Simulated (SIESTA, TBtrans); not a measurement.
# Transport through 21 atomic layers of AlP(001), P-terminated, between Pt(100) leads (relaxed at zero bias, lead layers held), part 4 of 4

Aim: how much does the transmission of 21 atomic layers of AlP(001), P-terminated, between Pt(100) leads (relaxed at zero bias, lead layers held) hang on the level of theory, and what does each level cost? The current runs along the third cell vector; the first and last atoms are layers of the leads.

SIESTA 5.4.2 and TBtrans 5.4.2; PBE, numerical atomic orbitals (DZP), PseudoDojo norm-conserving files converted to PSML; other levels are named step by step (the session's first sound run).

So far, conductance (G₀): step 5 (T(E) at 0 V, case PBE, DZP, periodic) 7.0e-6. Also open channels of the lead: step 5 4.06.

### 7. Transmission at zero bias, case basis SZP

This step: PBE, numerical atomic orbitals (SZP), PseudoDojo norm-conserving files converted to PSML; Hamiltonian of the periodic cell between leads' self-energies (TBtrans 5.4.2).

TBT.fdf reads:

```
TS.Voltage 0 eV
TBT.HS DEV.TSHS
%block TBT.k
  8 0 0 0.0
  0 8 0 0.0
  0 0 1 0.0
%endblock TBT.k
%block TBT.Contour.line
  from -1.02 eV to 1.02 eV
  delta 0.04 eV
  method mid-rule
%endblock TBT.Contour.line
TBT.T.Bulk true
TBT.DOS.Gf true
TBT.T.Eig 3
TBT.Elecs.Eta 0.0001 eV
%include DEV.fdf
```

Launch:

```bash
$ OMP_NUM_THREADS=1 mpirun -n 4 tbtrans TBT.fdf > szp.tbt0.out
```

The log of the run:

```text
[set-up: chosen lines alone; mixer, timer, moment and ruler lines and repeats of a warning are left out throughout]
                           *  WELCOME TO TBtrans  *
reinit: Reading from file TBT.fdf
reinit: System Label: DEV
tbt: Number of transport k-points = 34
tbt: Electronic temperature (reference)             =  300.0000 K
tbt: No applied bias
tbt:           >> Electrodes <<
tbt: >> Left
tbt:   Chemical shift                               =    0.000000 eV
tbt:   Electronic temperature                       =  300.000000 K
[...]
tbt:   Electronic temperature                       =  300.000000 K
tbt:   Electrode self-energy imaginary Eta          =  0.1000E-03 eV
ts:              >> TBtrans contour <<
 Left principal cell is perfect!
 Right principal cell is perfect!
Region (31): [A]-device
  [ 9 -- 39 ]
  [ 1 -- 8 ]
  [ 9 -- 14 ]
  [ 40 -- 47 ]
  [ 32 -- 39 ]
Region (6): [TRI] device region
tbt: [memory] sum of electrode and sparse: 10.765 MB
tbt: Estimated file size of DEV.TBT.nc: 3.533 MB
[...]
Currents (ensure entire Fermi function window):
Left -> Right, V [V] / I [A]:  0.00000     V /  0.00000     A
Left -> Right, V [V] / P [W]:  0.00000     V /  0.00000     W
```

It took 61 s on 4 MPI ranks of Arm Neoverse V1, shared host; peak memory 0.23 GiB.

This step gave:

| Quantity | Value |
| --- | --- |
| transmission at the Fermi level | 4.76e-6 |
| conductance | 5.47e-6 G₀ |
| conductance per area | 2.69e9 S/m² |

One spin. Transmission against energy, zero at the Fermi level:

| energy (eV) | transmission |
| --- | --- |
| -1.000 | 1.3e-4 |
| -0.960 | 1.0e-4 |
| -0.880 | 6.4e-5 |
| -0.840 | 5.1e-5 |
| -0.800 | 4.1e-5 |
| -0.720 | 2.8e-5 |
| -0.680 | 2.3e-5 |
| -0.640 | 1.9e-5 |
| -0.560 | 1.4e-5 |
| -0.520 | 1.2e-5 |
| -0.440 | 8.8e-6 |
| -0.400 | 7.9e-6 |
| -0.360 | 7.1e-6 |
| -0.280 | 6.1e-6 |
| -0.240 | 5.6e-6 |
| -0.200 | 5.9e-6 |
| -0.120 | 1.3e-5 |
| -0.080 | 5.1e-6 |
| -0.040 | 5.0e-6 |
| 0.000 | 4.8e-6 |
| 0.040 | 5.7e-6 |
| 0.080 | 7.0e-6 |
| 0.120 | 9.5e-6 |
| 0.200 | 2.4e-5 |
| 0.240 | 3.5e-5 |
| 0.280 | 5.5e-5 |
| 0.360 | 1.4e-4 |
| 0.400 | 1.2e-4 |
| 0.440 | 2.0e-4 |
| 0.520 | 0.00629 |
| 0.560 | 0.00633 |
| 0.640 | 0.0642 |
| 0.680 | 0.00416 |
| 0.720 | 0.00279 |
| 0.800 | 0.0187 |
| 0.840 | 0.0466 |
| 0.880 | 0.0663 |
| 0.960 | 0.0386 |
| 1.000 | 0.0179 |

The conductance is 5.5e-6 G0, 22 % under that of the case PBE, DZP, periodic. That is a thermal mean; T at the Fermi level itself gives 4.8e-6 G0, and T(E) is not smooth near it. The largest eigenchannels at the Fermi level pass 4.7e-6 and 1.0e-7 (means over the transverse mesh). A single transverse k-point gives 47 % of T at the Fermi level, so the value hangs on the mesh. Per area that is a resistance of 372 Ω µm².

### 8. Levels compared

This step: transmission of one junction over levels of basis, functional and code, with cost (SIESTA post-processed).

The levels are set side by side. They share one geometry, unless a row names other leads, so they differ by the settings that each row names.

Times from shared hosts. Ladder, by row:

| level | program | T at E_F, sum over listed spins | conductance (G0) | r.m.s. of T(E) from the first row | core-minutes, all zero-bias steps |
| --- | --- | --- | --- | --- | --- |
| PBE, DZP, periodic | TBtrans | 5.91e-6 | 6.99e-6 | 0 | 102.1 |
| basis SZP | TBtrans | 4.76e-6 | 5.47e-6 | 0.01291 | 54.86 |

1e-10 stands for smaller values and for energies where a level's lead has no channel. The transmission by energy, zero at the Fermi level:

| energy (eV) | PBE, DZP, periodic | basis SZP |
| --- | --- | --- |
| -1.000 | 1.6e-4 | 1.3e-4 |
| -0.920 | 9.2e-5 | 8.1e-5 |
| -0.880 | 7.1e-5 | 6.4e-5 |
| -0.800 | 4.5e-5 | 4.1e-5 |
| -0.720 | 3.1e-5 | 2.8e-5 |
| -0.640 | 2.0e-5 | 1.9e-5 |
| -0.600 | 1.7e-5 | 1.6e-5 |
| -0.520 | 1.2e-5 | 1.2e-5 |
| -0.440 | 9.1e-6 | 8.8e-6 |
| -0.360 | 7.5e-6 | 7.1e-6 |
| -0.320 | 7.2e-6 | 6.5e-6 |
| -0.240 | 9.7e-6 | 5.6e-6 |
| -0.160 | 5.4e-6 | 6.1e-6 |
| -0.120 | 5.8e-6 | 1.3e-5 |
| -0.040 | 5.9e-6 | 5.0e-6 |
| 0.000 | 5.9e-6 | 4.8e-6 |
| 0.040 | 7.8e-6 | 5.7e-6 |
| 0.120 | 1.6e-5 | 9.5e-6 |
| 0.160 | 2.5e-5 | 1.5e-5 |
| 0.240 | 1.8e-4 | 3.5e-5 |
| 0.320 | 1.3e-4 | 0.00243 |
| 0.360 | 1.6e-4 | 1.4e-4 |
| 0.440 | 0.00100 | 2.0e-4 |
| 0.480 | 0.0177 | 5.0e-4 |
| 0.520 | 0.00517 | 0.00629 |
| 0.560 | 0.0165 | 0.00633 |
| 0.600 | 0.0118 | 0.0114 |
| 0.640 | 0.00338 | 0.0642 |
| 0.720 | 0.00333 | 0.00279 |
| 0.800 | 0.0678 | 0.0187 |
| 0.880 | 0.0440 | 0.0663 |
| 0.920 | 0.0409 | 0.0445 |
| 1.000 | 0.0440 | 0.0179 |

### 9. Summary of results

| Item | Value |
| --- | --- |
| conductance, PBE, DZP, periodic | 7.0e-6 G₀ |
| conductance, basis SZP | 5.5e-6 G₀ |
| largest force component left on a free atom in the relaxation shown, at its settings | 0.0829 eV/Å |

In words: The conductance is 7.0e-6 G0 by PBE, DZP, periodic and spans 5.5e-6 (basis SZP) to 7.0e-6 G0 (PBE, DZP, periodic) over the 2 levels of the ladder counted here; side tests aren't counted. So the choice matters moderately. In the case PBE, DZP, periodic the junction passes 1.7e-4 % of what the lead's channels allow, which is tunnelling. Among rungs that give a conductance the cost spans 55 to 102 core-minutes on shared hosts, where costs within about 30 % count as alike and the number of cycles enters too; no other level comes within 10 % of the conductance by PBE, DZP, periodic. In the case PBE, DZP, periodic T(E) doesn't run one way near the Fermi level; it lies from 5.9e-6 to 1.1e-5 within 0.08 eV. The transverse mesh and the energy step were not refined, so the conductance is not shown to be converged. The join to the bulk electrodes is poor in 1 of the transmission runs shown, as the density of states beside them shows, so differences of a few per cent between cases aren't significant. The barrier is strained to the lead's lattice, with one termination and registry; semilocal functionals give it too small a gap. Spin-orbit coupling is left out. Of the session's 8 records, 1 is not shown: repeated electrode runs and relaxations, cycles of the same form as earlier ones, some side tests of settings, or summaries that rest on unsound runs.

[Logs are printed without paths, hosts, clocks, repeated set-up lines and the standing remarks that a program may print on its own settings, such as how far it seeks lower states.]

[Hosts, paths, dates, database ids (printed as entryN), source tags and the programs' standing remarks are cut or masked in the printed files.]

[The hand estimate by Mott's formula is printed only where it lies within 25 % of the full integral.]
